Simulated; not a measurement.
# Calculated records

```xyz
4
Lattice="2.508 0.000 0.000 -1.254 2.172 0.000 0.000 0.000 36.541" Properties=species:S:1:pos:R:3 subject="The hBN bilayer (AB) between two gates" method="plane-wave DFT, PBE-D3(BJ), built-in PAW (and 2 further levels or steps)" program="unnamed code" settings_of_one_run="cutoff 420 eV, 36×36×1 k-mesh, smearing width 0.02585 eV, 2 layers, stack hBN bilayer (AB), gates two, opposite, displacement field 0, PAW set soft 2, distance from the layer to a gate 5 Å" cost="9 runs, 6.3 min in all on 2 threads of Intel Xeon at 2.70GHz, shared host (the runs of this entry)" notes="The program’s warnings: xc potential rough in thin density." gap_with_uncharged_gates="4.49 eV" electrostatic_distance_between_the_gates="9.21 Å" geometric_distance_between_the_gates="13.3 Å" gap_at_3p62_v_nm="4.08 eV"
N     1.254    0.724   16.600
B     0.000    1.448   16.601
N     0.000    0.000   19.941
B     1.254    0.724   19.940
```

[Logs are printed without paths, hosts, clocks, repeated set-up lines and the standing remarks that a program may print on its own settings, such as how far it seeks lower states.]

[Hosts, paths, dates, database ids (printed as entryN), source tags and the programs' standing remarks are cut or masked in the printed files.]

[Maps of the electrostatic potential energy from the program leave out the sawtooth potential of an applied field or a dipole correction, so their vacuum need not be flat; planar profiles and work functions include it.]
